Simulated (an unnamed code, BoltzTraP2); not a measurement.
# Band extrema and thermoelectric coefficients of CsLiH2 (invented, alpha-NaFeO2 type)

How do electrons and holes move in CsLiH2 (invented, alpha-NaFeO2 type)? Find the band edges, their curvature and the transport coefficients against doping.

Main program and level: unnamed code; DFT PBEsol, scalar-relativistic, plane waves, PAW.

Most raw output is cut from this account.

## (1) Set-up

The structure is trigonal, space group R-3m (No. 166). The conventional cell has a = 3.698 Å, b = 3.698 Å, c = 18.117 Å, α = 90.00°, β = 90.00°, γ = 120.00°. Nearest to Li lie 6 H at 2.61 to 2.62 Å. Cs has 6 H at 2.61 to 2.62 Å nearest. Nearest to H lie 3 Li at 2.61 to 2.62 Å and 3 Cs at 2.61 to 2.62 Å. Farther neighbours are not listed.

## (2) A first look on a coarse mesh

A cheap first run: it tells metal from semiconductor and sets the mesh and the occupations of what follows.

File input.yaml:

```yaml
crystal:
  lattice:
    - [1.849084, 1.067569, 6.039084]
    - [-1.849084, 1.067569, 6.039084]
    - [0.0, -2.135139, 6.039084]
  atoms:
    - { symbol: Li, position: [1.0, 0.0, 0.0] }
    - { symbol: Cs, position: [0.5, 0.5, 0.5] }
    - { symbol: H, position: [0.25, 0.25, 0.25] }
    - { symbol: H, position: [0.75, 0.75, 0.75] }
kpoints:
  mp_grid: { grid: [6, 6, 6] }
hamiltonian:
  xc: pbesol
scf:
  occupations: { method: gaussian, width: 0.1 }
output:
  forces: true
  stress: true
  eigenvalues: true
```

On the command line:

```bash
> dft run input.yaml --threads 2 --pin off --max-ram 5120MiB --backend cpu --events-out ev --progress --plain --runs-dir out
```

Wall time 1.4 s (2 threads of AMD EPYC 7R43, shared host); peak memory 0.36 GiB.

This step gave:

- free energy: -5819.6736 eV
- pressure: 3.782 GPa
- energy per atom: -1454.9184 eV
- volume per atom: 17.88 Å³
- VBM k: 0, 0, -0.5
- CBM k: 0, -0.5, -0.5
- gap on the ground-state mesh: 1.578 eV
- direct gap on the ground-state mesh: 1.815 eV

Force by atom:

| atom | x (eV/Å) | y (eV/Å) | z (eV/Å) | size |
| --- | --- | --- | --- | --- |
| Li1 | 0.00 | 0.00 | 0.00 | 0.00 |
| Cs2 | 0.00 | 0.00 | 0.00 | 0.00 |
| H3 | 0.00 | 0.00 | 1.38 | 1.38 |
| H4 | 0.00 | 0.00 | -1.38 | 1.38 |

The cell starts compressed (3.8 GPa), and the mesh shows a gap of 1.58 eV.

## (3) Rough relaxation

The start is far from rest, so a rough relaxation on the coarse mesh comes first.

Edit input.yaml of step 2 so:

```diff
@@ -20 +20,6 @@
   eigenvalues: true
+relax:
+  adjacent_minimum: "off"
+  f_tol: 0.05
+  max_steps: 80
+  cell: { stress_tol: 0.5 }
```

It took 7.4 s on 2 threads; peak memory 0.4 GiB.

The steps of the relaxation:

| step | energy less that of the first step (eV) | largest force component (eV/Å) | pressure (GPa) | volume (Å³) |
| --- | --- | --- | --- | --- |
| 1 | 0.0000 | 1.3828 | 3.78 | 71.53 |
| 2 | -0.4627 | 0.7352 | 1.13 | 74.29 |
| 3 | -0.6723 | 0.1658 | -0.28 | 74.36 |
| 4 | -0.6899 | 0.0284 | -0.30 | 72.74 |
| 5* | -0.6906 | 0.0283 | -0.29 | 72.74 |

Relaxation steps marked * repeat the geometry before them on a plane-wave basis chosen anew for their cell, so energy and pressure can jump there.

Forces are held to the 12 operations that the run works with; a distortion that breaks them can't arise in this run.

| conventional cell, symmetrised | before | after | change |
| --- | --- | --- | --- |
| a (Å) | 3.698 | 3.627 | -1.9 % |
| b (Å) | 3.698 | 3.627 | -1.9 % |
| c (Å) | 18.117 | 19.154 | +5.7 % |
| volume (Å³/atom) | 17.88 | 18.18 | +1.7 % |

The atoms that moved most (Å, as changes of fractional coordinates times the final cell):

| atom | dx | dy | dz | length |
| --- | --- | --- | --- | --- |
| H4 | 0.000 | 0.000 | -0.489 | 0.489 |
| H3 | 0.000 | 0.000 | 0.489 | 0.489 |

This step gave:

| Item | Value |
| --- | --- |
| free energy | -5820.3642 eV |
| pressure | -0.2941 GPa |
| energy per atom | -1455.0911 eV |
| volume per atom | 18.18 Å³ |
| gap on the ground-state mesh | 1.684 eV |
| direct gap on the ground-state mesh | 1.761 eV |

The relaxation ends with a largest force component of 0.028 eV/Å and a pressure of -0.29 GPa.

## (4) Relaxing the structure

Gaps and masses hang on the geometry, which is therefore relaxed at this level first.

File input.yaml:

```yaml
crystal:
  lattice:
    - [1.8135070857, 1.0470286279, 6.3846251647]
    - [-1.8135070857, 1.0470286279, 6.3846251647]
    - [0.0, -2.0940577844, 6.384625078]
  atoms:
    - { symbol: Li, position: [1.0, 0.0, 0.0] }
    - { symbol: Cs, position: [0.5, 0.5, 0.5] }
    - { symbol: H, position: [0.2755279905, 0.2755279905, 0.2755279905] }
    - { symbol: H, position: [0.7244720095, 0.7244720095, 0.7244720095] }
kpoints:
  mp_grid: { grid: [9, 9, 9] }
hamiltonian:
  xc: pbesol
scf:
  occupations: { method: gaussian, width: 0.02 }
output:
  forces: true
  stress: true
  eigenvalues: true
  write_density: true
  write_potential: true
  elf: true
  volumetric_format: npy
relax:
  adjacent_minimum: "off"
  f_tol: 0.005
  max_steps: 80
  cell: { stress_tol: 0.05 }
```

The job ended after 18 s (2 threads; peak memory 0.46 GiB).

The steps of the relaxation:

| step | energy less that of the first step (eV) | largest force component (eV/Å) | pressure (GPa) | volume (Å³) |
| --- | --- | --- | --- | --- |
| 1 | 0.0000 | 0.0285 | -0.29 | 72.74 |
| 2 | -0.0007 | 0.0405 | 0.03 | 71.85 |
| 3 | -0.0013 | 0.0044 | -0.04 | 71.90 |
| 4 | -0.0014 | 0.0001 | -0.02 | 71.77 |
| 5* | -0.0011 | 0.0001 | -0.02 | 71.77 |

Relaxation steps marked * repeat the geometry before them on a plane-wave basis chosen anew for their cell, so energy and pressure can jump there.

The run keeps the 12 symmetry operations that it works with, so distortions that break them were not tested.

| conventional cell, symmetrised | before | after | change |
| --- | --- | --- | --- |
| a (Å) | 3.627 | 3.611 | -0.4 % |
| b (Å) | 3.627 | 3.611 | -0.4 % |
| c (Å) | 19.154 | 19.069 | -0.4 % |
| volume (Å³/atom) | 18.18 | 17.94 | -1.3 % |

The relaxed structure:

```cif
data_structure
_symmetry_space_group_name_H-M 'P 1'
_symmetry_Int_Tables_number 1
_cell_length_a 6.6896
_cell_length_b 6.6896
_cell_length_c 6.6896
_cell_angle_alpha 31.314
_cell_angle_beta 31.314
_cell_angle_gamma 31.314
_cell_volume 71.77
loop_
_atom_site_label
_atom_site_type_symbol
_atom_site_fract_x
_atom_site_fract_y
_atom_site_fract_z
_atom_site_occupancy
Li1 Li 0.00000 0.00000 0.00000 1
Cs2 Cs 0.50000 0.50000 0.50000 1
H3 H 0.27519 0.27519 0.27519 1
H4 H 0.72481 0.72481 0.72481 1
```

This step gave:

```
free energy                         : -5820.3653 eV
pressure                            : -0.01957 GPa
energy per atom                     : -1455.0913 eV
volume per atom                     : 17.94 Å³
VBM k                               : 0.1111, 0.1111, -0.4444
CBM k                               : 0.1111, -0.4444, -0.4444
gap on the ground-state mesh        : 1.736 eV
direct gap on the ground-state mesh : 1.794 eV
```

ELF in the ac plane of the conventional cell at fractional y = 0.000, with atoms of Li and Cs and H within 0.2 Å of it. It is the smooth field of the valence electrons, not physical close to the nuclei.

Ten even steps from '0' (0.15 × 1e-1) to '9' (9.99 × 1e-1), each cell a mean:
```
54101344321025
00013455542100
00001222221000
00136778765200
00125677764200
87532112112467
99996200147999
88753100014678
11012344321101
00012577642000
76642111123567
24787410268863
45787410157875
55432122212345
00013678752000
22111222211112
99874100025799
99986200137999
65422233221245
00135788875200
00135677764200
00001122211000
00013566643100
76201223220047
```
Columns run along a (3.6 Å), rows up along c (19.1 Å), edges of the conventional cell, whose origin can differ from the input's. Atoms in or near the plane, at fractional coordinates: Li at (0.00, 0.00), Cs at (0.00, 0.50), H at (0.00, 0.28), H at (0.00, 0.72).

Valence density in the ac plane of the conventional cell at fractional y = 0.000, with atoms of Li and Cs and H within 0.2 Å of it. It is the smooth field of the valence electrons, not physical close to the nuclei.

Ten steps, logarithmic in the rise over the least value, from '_' (0.0 e/Å³) to '@' (4.3 e/Å³), each cell a mean:
```
%%##--..__..........__..++%%
________......::......______
______....::----::::....____
____..::====++++++==--::..__
......::--==++++====--::....
----::::::..::::::..::::----
##**==--....______..::--++**
----::....__________..::::--
__________..........________
______........::......______
++++==--::........::--==++++
++******++--::..::==++****++
********++--::..::==++******
====----::..........::--====
________....::::......______
__________..........________
====--::..________....::--==
**++==--....______..::--++**
--::::::::::::::::::::::::::
__....::====++++++==--::....
____..::--==++++====--::..__
______....::::::::::..______
________......::......______
@@%%==..__..........__..**@@
```
Columns run along a (3.6 Å), rows up along c (19.1 Å), edges of the conventional cell, whose origin can differ from the input's. Atoms in or near the plane, at fractional coordinates: Li at (0.00, 0.00), Cs at (0.00, 0.50), H at (0.00, 0.28), H at (0.00, 0.72).

Electrostatic potential energy in the ac plane of the conventional cell at fractional y = 0.000, with atoms of Li and Cs and H within 0.2 Å of it. With pseudopotentials it is smooth inside the atoms' cores, unlike the true potential.

Values in eV, 24 rows by 14 columns, each cell a mean:
```
-14 -11  -3   3   6   8   8   9   8   7   5   2  -7 -12
  5   5   6   7   7   8   8   8   8   8   7   6   6   5
  6   6   5   5   5   4   4   4   4   5   5   5   5   6
  4   4   3   2  -1  -4  -8  -9  -7  -3   0   2   3   4
  5   5   4   3   1  -3  -5  -6  -5  -1   1   3   5   5
  5   6   7   7   6   5   5   4   5   6   6   7   7   6
-19  -9   5   8   8   7   7   7   7   8   8   7   1 -14
  7   7   8   8   7   6   5   5   6   7   8   8   8   7
  8   8   8   8   7   7   6   6   6   7   8   8   8   8
  7   7   7   7   8   8   8   8   8   8   7   7   7   7
 -9  -8  -4   0   4   5   6   6   6   5   3  -1  -6  -8
-19 -20 -21 -18  -8   0   3   3   2  -2 -12 -20 -21 -19
-20 -20 -20 -15  -5   1   3   4   3   0  -9 -18 -21 -20
 -4  -2   0   3   5   6   7   7   7   6   4   2  -1  -3
  7   7   8   8   8   8   8   8   8   8   8   8   7   7
  9   9   8   8   7   6   6   6   6   7   7   8   8   9
  1   5   8   8   7   7   6   6   6   7   8   8   7   3
-16  -8   6   8   8   7   7   7   7   8   8   7   2 -12
  7   7   7   6   5   4   3   3   3   4   6   6   7   7
  5   4   4   2  -1  -5  -8  -9  -7  -3   0   3   4   5
  4   4   3   2   0  -3  -5  -6  -4  -1   1   3   4   4
  6   6   6   6   6   6   5   5   5   6   6   6   6   6
  3   4   5   6   7   8   8   8   8   8   7   6   5   4
-18 -16  -7   2   6   8   8   9   8   7   5   0 -11 -17
```
Columns run along a (3.6 Å; values clipped at the 3rd and 97th percentile), rows up along c (19.1 Å), edges of the conventional cell, whose origin can differ from the input's. Atoms in or near the plane, at fractional coordinates: Li at (0.00, 0.00), Cs at (0.00, 0.50), H at (0.00, 0.28), H at (0.00, 0.72).

## (5) Tighter thresholds

The runs that follow take small differences, which need a base closer to rest than an ordinary relaxation gives.

input.yaml, the sections that differ from step 4:

```yaml
crystal:
  lattice:
    - [1.8053691439, 1.0423301858, 6.3564384056]
    - [-1.8053691439, 1.0423301858, 6.3564384056]
    - [0.0, -2.0846608978, 6.3564383193]
  atoms:
    - { symbol: Li, position: [1.0, 0.0, 0.0] }
    - { symbol: Cs, position: [0.5, 0.5, 0.5] }
    - { symbol: H, position: [0.2751908427, 0.2751908427, 0.2751908427] }
    - { symbol: H, position: [0.7248091573, 0.7248091573, 0.7248091573] }
scf:
  occupations: { method: fixed }
relax:
  adjacent_minimum: "off"
  f_tol: 0.001
  max_steps: 60
  cell: { stress_tol: 0.01 }
# kpoints, hamiltonian, output: as in step 4
```

Run time: 16 s. Hardware: 2 threads; peak memory 0.45 GiB.

Little changed from the start: no atom moved by 0.005 Å and no cell edge by 0.1 %.

This step gave:

```
pressure                            : -0.001296 GPa
volume per atom                     : 17.92 Å³
gap on the ground-state mesh        : 1.734 eV
direct gap on the ground-state mesh : 1.793 eV
```

Electrostatic potential energy in the ac plane of the conventional cell at fractional y = 0.333, with atoms of Li and Cs and H within 0.2 Å of it. With pseudopotentials it is smooth inside the atoms' cores, unlike the true potential.

Ten even steps from '_' (-21 eV) to '@' (9 eV), each cell a mean:
```
@@@@@@@@@@@@@@@@@@@@@@@@@@@@
@@@@@@@@@@@@@@@@@@@@@@@@@@@@
%%@@@@@@%%%%##++======++**##
**##%%%%##==..____________--
##%%%%%%##++::__________..==
@@@@@@@@@@%%%%##**++****##%%
@@@@@@@@@@@@@@@@@@@@@@@@@@@@
@@@@%%@@@@@@@@@@@@@@@@@@@@@@
@@@@@@@@@@@@@@@@%%##%%@@@@@@
@@@@@@@@@@@@@@%%==..--##@@@@
%%%%%%%%%%%%@@@@@@@@@@@@@@%%
++======++**##%%%%%%%%%%####
**++++++**####%%%%%%%%%%%%##
%%%%%%%%%%@@@@@@@@@@@@@@@@@@
@@@@@@@@@@@@@@%%%%%%%%%%@@@@
@@@@@@@@@@%%##==......--##%%
@@@@@@@@@@@@%%++--::::++##%%
@@@@@@@@@@@@@@@@%%%%%%@@@@@@
%%%%%%%%%%%%%%%%%%%%%%%%%%%%
**======++**##%%%%%%%%%%####
**++==++**####%%%%%%%%%%%%##
%%%%%%%%%%@@@@@@@@%%@@@@@@@@
@@@@@@@@@@@@@@%%--__::##@@@@
@@@@%%%%@@@@@@@@@@@@@@@@@@@@
```
Columns run along a (3.6 Å; values clipped at the 3rd and 97th percentile), rows up along c (19.1 Å), edges of the conventional cell, whose origin can differ from the input's. Atoms in or near the plane, at fractional coordinates: Li at (0.67, 0.33), Cs at (0.67, 0.83), H at (0.67, 0.61), H at (0.67, 0.06).

ELF in the ac plane of the conventional cell at fractional y = 0.333, with atoms of Li and Cs and H within 0.2 Å of it. It is the smooth field of the valence electrons, not physical close to the nuclei.

Ten even steps from '0' (0.01) to '9' (1.00), each cell a mean:
```
23443210111111
46775210000001
11111246677653
52014786423688
52014787545787
12221234555432
57876310000012
22222111222111
20001478999975
31002689999997
22332124565422
77887530000024
66776530000024
12221100000001
45665320000012
22332102676300
34443101455201
45554310000012
22222100000001
77777531000025
67776421000014
11211235777642
31002699999998
10001357888764
```
Columns run along a (3.6 Å), rows up along c (19.1 Å), edges of the conventional cell, whose origin can differ from the input's. Atoms in or near the plane, at fractional coordinates: Li at (0.67, 0.33), Cs at (0.67, 0.83), H at (0.67, 0.61), H at (0.67, 0.06).

Valence density in the ac plane of the conventional cell at fractional y = 0.333, with atoms of Li and Cs and H within 0.2 Å of it. It is the smooth field of the valence electrons, not physical close to the nuclei.

Values in e/Å³, 24 rows by 14 columns, each cell a mean:
```
0.1 0.1 0.1 0.1 0.1 0.0 0.0 0.0 0.0 0.0 0.0 0.0 0.0 0.0
0.1 0.1 0.1 0.1 0.1 0.1 0.0 0.0 0.0 0.0 0.0 0.0 0.0 0.1
0.1 0.1 0.1 0.1 0.1 0.1 0.2 0.4 0.5 0.6 0.5 0.4 0.3 0.2
0.3 0.1 0.1 0.1 0.2 0.5 0.9 1.0 0.8 0.5 0.7 1.0 1.0 0.6
0.2 0.1 0.1 0.1 0.2 0.4 0.8 1.0 0.9 0.7 0.8 1.0 0.9 0.5
0.1 0.1 0.1 0.1 0.1 0.1 0.2 0.2 0.3 0.4 0.3 0.3 0.2 0.1
0.1 0.1 0.1 0.1 0.1 0.1 0.0 0.0 0.0 0.0 0.0 0.0 0.0 0.1
0.0 0.1 0.1 0.1 0.0 0.0 0.0 0.0 0.0 0.0 0.0 0.0 0.0 0.0
0.0 0.0 0.0 0.0 0.0 0.1 0.1 0.2 0.3 0.4 0.3 0.2 0.1 0.1
0.1 0.0 0.0 0.0 0.1 0.1 0.2 0.3 0.6 1.0 0.8 0.4 0.2 0.1
0.1 0.1 0.1 0.1 0.1 0.1 0.1 0.1 0.1 0.2 0.1 0.1 0.1 0.1
0.4 0.5 0.5 0.5 0.4 0.2 0.1 0.1 0.1 0.0 0.1 0.1 0.1 0.2
0.3 0.4 0.5 0.4 0.3 0.2 0.1 0.1 0.0 0.0 0.0 0.1 0.1 0.2
0.1 0.1 0.1 0.1 0.1 0.1 0.0 0.0 0.0 0.0 0.0 0.0 0.0 0.1
0.1 0.1 0.1 0.1 0.1 0.1 0.0 0.0 0.0 0.0 0.0 0.0 0.0 0.0
0.0 0.1 0.1 0.1 0.0 0.0 0.0 0.4 2.1 4.1 2.9 0.7 0.1 0.0
0.1 0.1 0.1 0.1 0.1 0.0 0.0 0.2 1.2 2.3 1.6 0.4 0.1 0.0
0.1 0.1 0.1 0.1 0.1 0.1 0.0 0.0 0.0 0.0 0.0 0.0 0.0 0.1
0.1 0.1 0.2 0.2 0.1 0.1 0.1 0.0 0.0 0.0 0.0 0.0 0.0 0.1
0.3 0.5 0.5 0.5 0.4 0.3 0.1 0.1 0.0 0.0 0.0 0.1 0.1 0.2
0.3 0.4 0.4 0.4 0.3 0.2 0.1 0.1 0.1 0.1 0.1 0.1 0.1 0.2
0.1 0.1 0.1 0.1 0.1 0.1 0.1 0.1 0.2 0.2 0.2 0.2 0.1 0.1
0.1 0.0 0.0 0.0 0.1 0.1 0.2 0.3 0.7 1.0 0.8 0.4 0.2 0.1
0.0 0.0 0.0 0.0 0.0 0.1 0.1 0.1 0.2 0.2 0.2 0.1 0.1 0.1
```
Columns run along a (3.6 Å), rows up along c (19.1 Å), edges of the conventional cell, whose origin can differ from the input's. Atoms in or near the plane, at fractional coordinates: Li at (0.67, 0.33), Cs at (0.67, 0.83), H at (0.67, 0.61), H at (0.67, 0.06).

## (6) Band mesh and path

A mesh of 18×18×18 points at fixed density shows where the extrema lie and feeds the interpolation.

File input.yaml:

```yaml
crystal:
  lattice:
    - [1.804630675, 1.0419038306, 6.3549335335]
    - [-1.804630675, 1.0419038306, 6.3549335335]
    - [0.0, -2.0838081873, 6.3549334472]
  atoms:
    - { symbol: Li, position: [1.0, 0.0, 0.0] }
    - { symbol: Cs, position: [0.5, 0.5, 0.5] }
    - { symbol: H, position: [0.2752069403, 0.2752069403, 0.2752069403] }
    - { symbol: H, position: [0.7247930597, 0.7247930597, 0.7247930597] }
kpoints:
  mp_grid: { grid: [9, 9, 9] }
  band_path:
    path:
      - [[0.0, 0.0, 0.0], [0.5, 0.5, 0.5], [0.81541316, 0.18458684, 0.5]]
      - [[0.5, -0.18458684, 0.18458684], [0.5, 0.0, 0.0], [0.0, 0.0, 0.0], [0.34229342, -0.34229342, 0.0]]
      - [[0.65770658, 0.0, 0.34229342], [0.5, 0.0, 0.5], [0.0, 0.0, 0.0]]
    npoints: 8
hamiltonian:
  xc: pbesol
scf:
  occupations: { method: gaussian, width: 0.01 }
  n_extra_bands: 10
output:
  eigenvalues: true
  boltztrap: { nscf_kmesh: [18, 18, 18] }
checkpoint:
  read: start.run
  write: ck
  compress: false
  write_wavefunctions: false
  write_every: 100000
```

Wall time 15 s (2 threads); peak memory 0.61 GiB.

The electronic bands at the labelled points (eV, zero at the Fermi level of the run; v1 is the highest filled band, c1 the lowest empty one):

| point | v2 | v1 | c1 | c2 | c3 | c4 |
| --- | --- | --- | --- | --- | --- | --- |
| Γ | -4.06 | -0.87 | 1.46 | 4.59 | 4.59 | 6.63 |
| halfway | -3.69 | -1.49 | 1.74 | 4.58 | 4.58 | 6.25 |
| T | -2.94 | -2.43 | 1.95 | 4.57 | 4.57 | 6.20 |
| halfway | -2.71 | -1.45 | 2.70 | 3.79 | 3.88 | 3.92 |
| H2 | -1.87 | -1.57 | 2.56 | 2.96 | 3.64 | 4.34 |
| jump to H0 | -1.87 | -1.57 | 2.56 | 2.96 | 3.64 | 4.34 |
| halfway | -2.37 | -1.14 | 1.79 | 2.85 | 3.07 | 5.62 |
| L | -2.74 | -0.88 | 0.87 | 2.03 | 4.05 | 5.52 |
| halfway | -3.28 | -1.19 | 1.95 | 4.06 | 4.99 | 6.18 |
| Γ | -4.06 | -0.87 | 1.46 | 4.59 | 4.59 | 6.63 |
| halfway | -3.01 | -1.35 | 2.67 | 3.69 | 4.11 | 5.61 |
| S0 | -1.73 | -1.72 | 2.56 | 2.87 | 3.62 | 4.69 |
| jump to S2 | -1.73 | -1.72 | 2.56 | 2.87 | 3.62 | 4.69 |
| halfway | -1.90 | -1.78 | 1.70 | 3.76 | 3.77 | 4.29 |
| F | -2.06 | -1.83 | 0.80 | 3.48 | 4.12 | 4.97 |
| halfway | -3.12 | -1.40 | 2.05 | 4.30 | 4.37 | 6.23 |
| Γ | -4.06 | -0.87 | 1.46 | 4.59 | 4.59 | 6.63 |

The path shows an indirect gap of 1.67 eV (valence top at Γ, conduction bottom at F). The least direct gap is 1.75 eV.

## (7) Locating the extrema

An extremum need not lie on a mesh point. Small steps around each candidate give slope and curvature, and a Newton step moves towards the true extremum.

input.yaml, the sections that differ from step 6:

```yaml
kpoints:
  mp_grid: { grid: [9, 9, 9] }
output:
  eigenvalues: true
  eigenstates:
    kpoints:
      - [0.111111111, 0.111111111, -0.444444444]
      - [0.127362735, 0.094859487, -0.444444444]
      - [0.120493989, 0.120493989, -0.463210205]
      - [0.168340545, 0.168340545, -0.387215011]
      - [0.129237442, 0.106254174, -0.457713841]
      - [0.115968048, 0.092984781, -0.431175048]
      - [0.163070066, 0.140086798, -0.403977124]
      - [0.082135424, 0.059152156, -0.484911765]
      - [0.158213129, 0.158213129, -0.417246521]
      - [0.077278487, 0.077278487, -0.498181162]
      - [0.094859487, 0.127362735, -0.444444444]
      - [0.101728233, 0.101728233, -0.425678684]
      - [0.053881677, 0.053881677, -0.501673878]
      - [0.092984781, 0.115968048, -0.431175048]
      - [0.106254174, 0.129237442, -0.457713841]
      - [0.059152156, 0.082135424, -0.484911765]
      - [0.140086798, 0.163070066, -0.403977124]
      - [0.064009094, 0.064009094, -0.471642368]
      - [0.144943735, 0.144943735, -0.390707727]
# crystal, hamiltonian, scf, checkpoint: as in step 6
```

Elapsed: 3.6 s, on 2 threads; peak memory 0.41 GiB.

(Continued in part 2 of 2.)

[Launcher and loader lines and one remark on files are left out of these logs.]

[Logs are printed without paths, hosts, clocks, repeated set-up lines and the standing remarks that a program may print on its own settings, such as how far it seeks lower states.]

[Hosts, paths, dates, database ids (printed as entryN), source tags and the programs' standing remarks are cut or masked in the printed files.]
